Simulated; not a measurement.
# Photoemission of amorphous ZnInGaO4, part 2 of 7

How wide do site differences make the core lines of amorphous ZnInGaO4? Spin–orbit coupling is left out of the bands throughout.

DFT, PBE, plane-wave PAW, scalar-relativistic; PAW set soft_1.

So far: Starting point; Relaxation.

**3. Dynamics at 3000 K**

A short run with the thermostat set to 3000 K, starting from rest and too brief to equilibrate, lets the random network rearrange; the cutoff and mesh are cut down, since only a plausible structure is wanted. It starts from the last accepted geometry of the run before, which hadn't met its force target.

File input.yaml:

```yaml
crystal:
  lattice:
    - [7.1105308875, 0.0, 0.0]
    - [0.0, 7.1105308875, 0.0]
    - [0.0, 0.0, 7.1105308875]
  atoms:
    - { symbol: In, position: [0.12324818, 1.04126473, 0.26096364] }
    - { symbol: In, position: [0.73426768, 0.86578922, 0.4093278] }
    - { symbol: In, position: [0.57779216, 0.25473386, 0.14009882] }
    - { symbol: In, position: [0.19299979, 0.21910291, 0.79592805] }
    - { symbol: Ga, position: [0.44049721, 0.21205477, 0.53858679] }
    - { symbol: Ga, position: [0.57495988, 0.57443053, 0.81094634] }
    - { symbol: Ga, position: [0.05192538, 0.56775704, 0.20427518] }
    - { symbol: Ga, position: [0.40871927, 0.65793329, 0.32243176] }
    - { symbol: Zn, position: [0.85474771, 0.25149247, 0.5347131] }
    - { symbol: Zn, position: [0.23398562, 0.75226183, -0.043237] }
    - { symbol: Zn, position: [0.99420087, 0.65934908, 0.6480571] }
    - { symbol: Zn, position: [0.68787972, 0.94715375, 0.86829818] }
    - { symbol: O, position: [0.88706344, 0.60140446, 0.39309203] }
    - { symbol: O, position: [0.00131678, 0.98752542, 0.51335857] }
    - { symbol: O, position: [1.05299901, 0.32316181, 0.14149576] }
    - { symbol: O, position: [0.65065156, 0.07757789, 0.62019448] }
    - { symbol: O, position: [0.21237373, 0.01555327, -0.01022216] }
    - { symbol: O, position: [0.73696523, 0.7363498, 0.69539955] }
    - { symbol: O, position: [0.99073474, 0.39526388, 0.70717083] }
    - { symbol: O, position: [0.61798142, 0.32792165, 0.86940794] }
    - { symbol: O, position: [0.37921908, 0.61886561, 0.61845804] }
    - { symbol: O, position: [0.42049603, 0.06167922, 0.31589976] }
    - { symbol: O, position: [0.50504752, 0.41497366, 0.37193032] }
    - { symbol: O, position: [0.83605319, 0.19329541, 0.26052021] }
    - { symbol: O, position: [0.92665416, 0.70688379, 0.00837729] }
    - { symbol: O, position: [0.49746061, 0.71393192, 1.0185262] }
    - { symbol: O, position: [0.84749692, 0.88335444, 0.091784] }
    - { symbol: O, position: [0.24580542, 0.7615399, 0.68314646] }
kpoints:
  mp_grid: { grid: [1, 1, 1] }
scf:
  occupations: { method: fermi_dirac, width: 0.1 }
  n_extra_bands: 20
hamiltonian:
  xc: pbe
  pseudopotentials: { kind: paw, paw: { folder: soft_1 } }
output:
  forces: true
basis:
  ecutwfc: 320
md:
  timestep: 1.5
  n_steps: 495
  ensemble: nvt_langevin
  temperature: 3000
  seed: 0
```

The run is started by

```bash
dft run input.yaml --threads 8 --pin off --max-ram 23552MiB --backend cpu --events-out ev --progress --plain --runs-dir out
```

Numbers of over 12 decimals in the logs are rounded to 6 here.

The log of the run:

```text
Warning: md: disabling space-group detection — thermal motion breaks the input geometry's symmetry, so no spatial operation reduces the k-mesh or symmetrises the density; time reversal is kept, so that k and −k are solved as one point where they differ and the mesh holds both, and exact exchange and, on two spinor components, a DFT+U term hold to it where the run has them: on two components no moment then forms, and  [...]
[...]
Crystal: 28 atoms, lattice volume = 359.506 Å³
Basis set: ecut = 320 eV, 4697 PW (Γ), exchange–correlation on 90×90×90 points (8 copies of the dense FFT grid, shifted against one another)
Bands: 144, of which v1, the nominal top of the filled ones, is band 124 counted from 1 (123 counted from 0)
Symmetry: 1 space group operations
k-points: 1
[...]
SCF iter   1: F=—  HF=-59874.969889 eV  |F-HF|=—  |Δ(HF+E_count)|=         —  Δρ=1.18e-1  dr2=5.73e1  ethr=3.10e-3  ⟨swp⟩=5.0  Hψ=486  notcnv=0  defer=5
[...]
SCF iter  16: F=-59862.671265 eV  HF=-59862.671265 eV  |F-HF|=4.51e-10  |Δ(HF+E_count)|=   9.15e-9  Δρ=1.62e-6  dr2=7.46e-9  ethr=1.13e-11  ⟨swp⟩=4.0  Hψ=416  notcnv=0
SCF 1 converged in 16 iterations: F = -59862.671265 eV  dr2 = 7.46e-9
[...]
md step     0: t =     0.00 fs  T =     0.0 K  F+E_penalty+E_count = -59862.67126512 eV  E_kin = 0.000000 eV  (16 SCF iters)
[...]
SCF iter   9: F=-59862.681000 eV  HF=-59862.681000 eV  |F-HF|=2.55e-10  |Δ(HF+E_count)|=   1.07e-9  Δρ=1.02e-6  dr2=4.24e-9  ethr=1.13e-11  ⟨swp⟩=4.0  Hψ=431  notcnv=0
SCF 2 converged in 9 iterations: F = -59862.681000 eV  dr2 = 4.24e-9
md step     1: t =     1.50 fs  T =   100.5 K  F+E_penalty+E_count = -59862.68100004 eV  E_kin = 0.363773 eV  (9 SCF iters)
[...]
SCF iter   9: F=-59862.702042 eV  HF=-59862.702042 eV  |F-HF|=9.75e-10  |Δ(HF+E_count)|=   2.12e-8  Δρ=2.16e-6  dr2=1.82e-8  ethr=1.13e-11  ⟨swp⟩=3.0  Hψ=530  notcnv=0
SCF 3 converged in 9 iterations: F = -59862.702042 eV  dr2 = 1.82e-8
md step     2: t =     3.00 fs  T =   200.0 K  F+E_penalty+E_count = -59862.70204166 eV  E_kin = 0.724031 eV  (9 SCF iters)
[... from here on, the SCF cycles and remarks between the steps are left out ...]
md step     3: t =     4.50 fs  T =   356.7 K  F+E_penalty+E_count = -59862.72137773 eV  E_kin = 1.290967 eV  (10 SCF iters)
md step     4: t =     6.00 fs  T =   407.3 K  F+E_penalty+E_count = -59862.73498163 eV  E_kin = 1.474282 eV  (10 SCF iters)
md step     5: t =     7.50 fs  T =   418.4 K  F+E_penalty+E_count = -59862.74321418 eV  E_kin = 1.514425 eV  (8 SCF iters)
md step     6: t =     9.00 fs  T =   514.5 K  F+E_penalty+E_count = -59862.73358371 eV  E_kin = 1.862076 eV  (8 SCF iters)
md step     7: t =    10.50 fs  T =   629.6 K  F+E_penalty+E_count = -59862.69870145 eV  E_kin = 2.278852 eV  (8 SCF iters)
md step     8: t =    12.00 fs  T =   701.5 K  F+E_penalty+E_count = -59862.65731533 eV  E_kin = 2.539050 eV  (8 SCF iters)
md step     9: t =    13.50 fs  T =   822.7 K  F+E_penalty+E_count = -59862.62880066 eV  E_kin = 2.977708 eV  (8 SCF iters)
md step    10: t =    15.00 fs  T =   896.7 K  F+E_penalty+E_count = -59862.61069983 eV  E_kin = 3.245525 eV  (10 SCF iters)
md step    11: t =    16.50 fs  T =   879.4 K  F+E_penalty+E_count = -59862.60366336 eV  E_kin = 3.182724 eV  (8 SCF iters)
md step    12: t =    18.00 fs  T =   911.0 K  F+E_penalty+E_count = -59862.62566407 eV  E_kin = 3.297172 eV  (8 SCF iters)
md step    13: t =    19.50 fs  T =  1062.6 K  F+E_penalty+E_count = -59862.65585511 eV  E_kin = 3.845708 eV  (8 SCF iters)
md step    14: t =    21.00 fs  T =  1095.6 K  F+E_penalty+E_count = -59862.67028450 eV  E_kin = 3.965391 eV  (8 SCF iters)
md step    15: t =    22.50 fs  T =  1135.1 K  F+E_penalty+E_count = -59862.67668224 eV  E_kin = 4.108380 eV  (8 SCF iters)
md step    16: t =    24.00 fs  T =  1107.3 K  F+E_penalty+E_count = -59862.67830847 eV  E_kin = 4.007579 eV  (8 SCF iters)
md step    17: t =    25.50 fs  T =  1169.8 K  F+E_penalty+E_count = -59862.68761147 eV  E_kin = 4.233736 eV  (8 SCF iters)
md step    18: t =    27.00 fs  T =  1126.2 K  F+E_penalty+E_count = -59862.67982209 eV  E_kin = 4.075947 eV  (8 SCF iters)
md step    19: t =    28.50 fs  T =  1202.0 K  F+E_penalty+E_count = -59862.64246401 eV  E_kin = 4.350367 eV  (8 SCF iters)
md step    20: t =    30.00 fs  T =  1265.9 K  F+E_penalty+E_count = -59862.58411524 eV  E_kin = 4.581677 eV  (10 SCF iters)
md step    21: t =    31.50 fs  T =  1335.7 K  F+E_penalty+E_count = -59862.52519297 eV  E_kin = 4.834153 eV  (9 SCF iters)
md step    22: t =    33.00 fs  T =  1421.9 K  F+E_penalty+E_count = -59862.46231352 eV  E_kin = 5.146275 eV  (8 SCF iters)
md step    23: t =    34.50 fs  T =  1499.0 K  F+E_penalty+E_count = -59862.38298570 eV  E_kin = 5.425192 eV  (8 SCF iters)
md step    24: t =    36.00 fs  T =  1422.8 K  F+E_penalty+E_count = -59862.30833473 eV  E_kin = 5.149510 eV  (9 SCF iters)
md step    25: t =    37.50 fs  T =  1321.0 K  F+E_penalty+E_count = -59862.23184364 eV  E_kin = 4.780958 eV  (8 SCF iters)
md step    26: t =    39.00 fs  T =  1145.8 K  F+E_penalty+E_count = -59862.15070931 eV  E_kin = 4.146975 eV  (8 SCF iters)
md step    27: t =    40.50 fs  T =  1118.8 K  F+E_penalty+E_count = -59862.07415689 eV  E_kin = 4.049175 eV  (8 SCF iters)
md step    28: t =    42.00 fs  T =  1110.9 K  F+E_penalty+E_count = -59862.04458721 eV  E_kin = 4.020730 eV  (8 SCF iters)
md step    29: t =    43.50 fs  T =  1250.2 K  F+E_penalty+E_count = -59862.06506302 eV  E_kin = 4.524674 eV  (8 SCF iters)
md step    30: t =    45.00 fs  T =  1335.5 K  F+E_penalty+E_count = -59862.08769171 eV  E_kin = 4.833492 eV  (10 SCF iters)
md step    31: t =    46.50 fs  T =  1355.4 K  F+E_penalty+E_count = -59862.08879697 eV  E_kin = 4.905710 eV  (8 SCF iters)
md step    32: t =    48.00 fs  T =  1269.9 K  F+E_penalty+E_count = -59862.04944122 eV  E_kin = 4.595948 eV  (8 SCF iters)
md step    33: t =    49.50 fs  T =  1275.6 K  F+E_penalty+E_count = -59861.96062129 eV  E_kin = 4.616803 eV  (8 SCF iters)
md step    34: t =    51.00 fs  T =  1320.4 K  F+E_penalty+E_count = -59861.84252972 eV  E_kin = 4.778856 eV  (8 SCF iters)
md step    35: t =    52.50 fs  T =  1409.8 K  F+E_penalty+E_count = -59861.69302210 eV  E_kin = 5.102607 eV  (8 SCF iters)
md step    36: t =    54.00 fs  T =  1406.8 K  F+E_penalty+E_count = -59861.47526156 eV  E_kin = 5.091450 eV  (8 SCF iters)
md step    37: t =    55.50 fs  T =  1333.2 K  F+E_penalty+E_count = -59861.24411536 eV  E_kin = 4.825146 eV  (9 SCF iters)
md step    38: t =    57.00 fs  T =  1296.1 K  F+E_penalty+E_count = -59861.08652230 eV  E_kin = 4.691077 eV  (8 SCF iters)
md step    39: t =    58.50 fs  T =  1455.0 K  F+E_penalty+E_count = -59861.00524442 eV  E_kin = 5.265905 eV  (8 SCF iters)
[...]
md step    54: t =    81.00 fs  T =  2526.5 K  F+E_penalty+E_count = -59860.60763621 eV  E_kin = 9.143950 eV  (8 SCF iters)
md step    55: t =    82.50 fs  T =  2454.4 K  F+E_penalty+E_count = -59860.53158388 eV  E_kin = 8.883287 eV  (9 SCF iters)
md step    56: t =    84.00 fs  T =  2407.7 K  F+E_penalty+E_count = -59860.45513878 eV  E_kin = 8.714179 eV  (8 SCF iters)
md step    57: t =    85.50 fs  T =  2470.4 K  F+E_penalty+E_count = -59860.37769176 eV  E_kin = 8.941023 eV  (10 SCF iters)
md step    58: t =    87.00 fs  T =  2397.7 K  F+E_penalty+E_count = -59860.31289162 eV  E_kin = 8.677958 eV  (9 SCF iters)
md step    59: t =    88.50 fs  T =  2403.6 K  F+E_penalty+E_count = -59860.27819132 eV  E_kin = 8.699331 eV  (10 SCF iters)
md step    60: t =    90.00 fs  T =  2479.0 K  F+E_penalty+E_count = -59860.30137478 eV  E_kin = 8.972095 eV  (12 SCF iters)
md step    61: t =    91.50 fs  T =  2515.4 K  F+E_penalty+E_count = -59860.36613130 eV  E_kin = 9.103834 eV  (9 SCF iters)
md step    62: t =    93.00 fs  T =  2572.0 K  F+E_penalty+E_count = -59860.39409180 eV  E_kin = 9.308771 eV  (9 SCF iters)
md step    63: t =    94.50 fs  T =  2649.0 K  F+E_penalty+E_count = -59860.35417892 eV  E_kin = 9.587545 eV  (8 SCF iters)
md step    64: t =    96.00 fs  T =  2651.3 K  F+E_penalty+E_count = -59860.23742355 eV  E_kin = 9.595757 eV  (9 SCF iters)
SCF iter   1: F=—  HF=-59860.061029 eV  |F-HF|=—  |Δ(HF+E_count)|=         —  Δρ=1.08e-3  dr2=1.60e-3  ethr=1.17e-5  ⟨swp⟩=5.0  Hψ=416  notcnv=0  defer=10
[...]
SCF iter   8: F=-59860.060770 eV  HF=-59860.060770 eV  |F-HF|=4.41e-9  |Δ(HF+E_count)|=   1.99e-9  Δρ=1.94e-6  dr2=8.61e-9  ethr=1.13e-11  ⟨swp⟩=4.0  Hψ=462  notcnv=0
SCF 66 converged in 8 iterations: F = -59860.060770 eV  dr2 = 8.61e-9
md step    65: t =    97.50 fs  T =  2610.2 K  F+E_penalty+E_count = -59860.06076950 eV  E_kin = 9.447007 eV  (8 SCF iters)
SCF iter   1: F=—  HF=-59859.896974 eV  |F-HF|=—  |Δ(HF+E_count)|=         —  Δρ=1.24e-3  dr2=3.54e-3  ethr=6.46e-6  ⟨swp⟩=4.0  Hψ=408  notcnv=0  defer=10
[...]
SCF iter   4: F=—  HF=-59859.896595 eV  |F-H
```

Wall time 6 min (8 threads of Arm Neoverse V2, shared host); peak memory 0.54 GiB.

In the SCF lines HF is the Harris–Foulkes energy and dr2 the Hartree energy of the density residual, in eV; the loop may stop once dr2 is under the threshold and the program's other checks hold. Hψ counts applications of the Hamiltonian.

Rows from the run:

```csv
time (fs),T (K),potential (meV/atom)
0.0,0,0.0
49.5,1276,25.4
99.0,2584,99.1
148.5,3261,80.1
198.0,2767,71.3
247.5,3741,153.5
297.0,3195,165.1
346.5,3964,224.4
396.0,2981,215.5
445.5,3924,88.0
495.0,3428,83.7
544.5,3895,79.2
594.0,2860,113.0
643.5,3035,49.7
693.0,3220,94.9
742.5,2999,95.5
```

Mean square displacement at the end: In 1.5 Å², Ga 1.4 Å², Zn 1.8 Å², O 5.4 Å².

Positions (Å) and forces (eV/Å) at 742.5 fs:

```xyz
28
Lattice="7.111 0.000 0.000 0.000 7.111 0.000 0.000 0.000 7.111" Properties=species:S:1:pos:R:3:forces:R:3 pbc="T T T"
In    1.524    6.802    1.334   -3.992    1.276   -0.173
In    4.904    6.447    1.462    3.330   -4.913    2.834
In    2.897    2.461    1.040    1.653    2.067   -2.367
In    0.847    2.166    5.396    0.323    2.152   -0.345
Ga    4.045    1.114    3.484    2.008    1.195    1.085
Ga    4.566    4.145    5.115   -1.996   -1.592    0.748
Ga   -0.623    4.240   -0.029   -1.595   -0.399    1.415
Ga    2.792    4.526    2.993   -0.152    1.582    1.242
Zn    6.659    2.430    2.203   -0.020    1.799   -0.202
Zn    2.916    6.701   -1.478    1.804    1.094    0.253
Zn    7.560    5.998    5.103   -2.819   -2.275   -0.361
Zn    5.718    8.117    6.167   -0.925   -0.491    0.476
O     8.449    4.396    4.156    0.427   -0.321   -0.221
O     2.501    8.259    2.542   -1.597   -1.469   -1.053
O     9.712    5.189    1.318    0.643   -0.303   -0.197
O     6.455    0.901    3.162   -2.232   -0.511    0.185
O     1.325    0.326   -2.149    1.782    0.416   -0.245
O     6.168    4.875    5.357    2.042    3.133    0.064
O     5.823    2.754    5.598    2.025   -2.671    0.147
O     3.432    1.845    4.977    0.769   -1.610    1.467
O     4.466    4.086    7.281    0.150    0.003   -1.672
O     4.279    0.627    0.273   -3.934    3.047   -2.325
O     4.050    3.311    2.782    1.336   -1.903    0.236
O     7.734    2.332    0.553    1.650    0.574   -0.907
O     9.424    3.755   -1.899   -1.184    1.245    0.518
O     6.764    4.722    8.864   -0.393   -0.796   -0.006
O     6.639    6.754    0.133    1.343   -0.188   -0.092
O     3.880    5.771    4.191   -0.447   -0.142   -0.504
```

The pair distribution g(r) has structure finer than the step of the table below, so its rows give means over 0.25 Å, whole bins alone (the curve runs from 0.0311 to 4.95 Å). Peaks (Å: height): O–O 2.706: 2.70, 2.955: 2.11, 3.266: 1.77, 3.640: 1.73; O–In 1.898: 3.74, 2.146: 2.92, 2.333: 3.46, 4.635: 2.17; O–Ga 1.835: 6.66, 2.022: 2.86, 2.458: 3.42, 4.137: 1.99; In–In 3.453: 4.82, 3.702: 3.15, 4.013: 2.68, 4.822: 3.71; In–Ga 2.831: 4.48, 3.080: 9.47, 3.889: 4.04, 4.075: 2.16.

From the last frames. Pair distribution g(r) against r; means over each step:

```csv
r (Å),O–O,O–In,O–Ga,In–In,In–Ga
1.25,0,0,0,0,0
1.50,0.365,0,0,0,0
1.75,0.0169,0.459,3.04,0,0
2.00,0.0318,1.69,2.84,0,0
2.25,0.418,2.50,1.37,0,0
2.50,0.848,1.65,1.95,0,0
2.75,1.58,1.24,0.155,0,1.42
3.00,1.32,0.857,0.135,0.295,3.09
3.25,1.48,0.759,0.846,1.25,1.01
3.50,1.13,0.440,0.722,2.19,0.665
3.75,1.12,0.588,0.567,1.95,1.27
4.00,0.774,0.616,0.924,0.972,1.70
4.25,0.980,0.690,1.15,0.261,1.43
4.50,0.861,1.58,1.03,1.20,0.433
4.75,0.826,1.35,1.43,1.18,0.238
```

Beyond half the shortest lattice vector, 3.6 Å, g(r) counts periodic images.

Numbers from this step:

```
free energy             : -59859.9979 eV
energy at zero smearing : -59859.9968 eV
smearing term TS        : 0.002054 eV
Fermi energy            : 8.648 eV
gap by band count       : 1.498 eV
symmetry operations     : 1
```

(Continued in part 3 of 7.)

[Logs are printed without paths, hosts, clocks, repeated set-up lines and the standing remarks that a program may print on its own settings, such as how far it seeks lower states.]

[Hosts, paths, dates, database ids (printed as entryN), source tags and the programs' standing remarks are cut or masked in the printed files.]

[Maps of the electrostatic potential energy from the program leave out the sawtooth potential of an applied field or a dipole correction, so their vacuum need not be flat; work functions include it.]
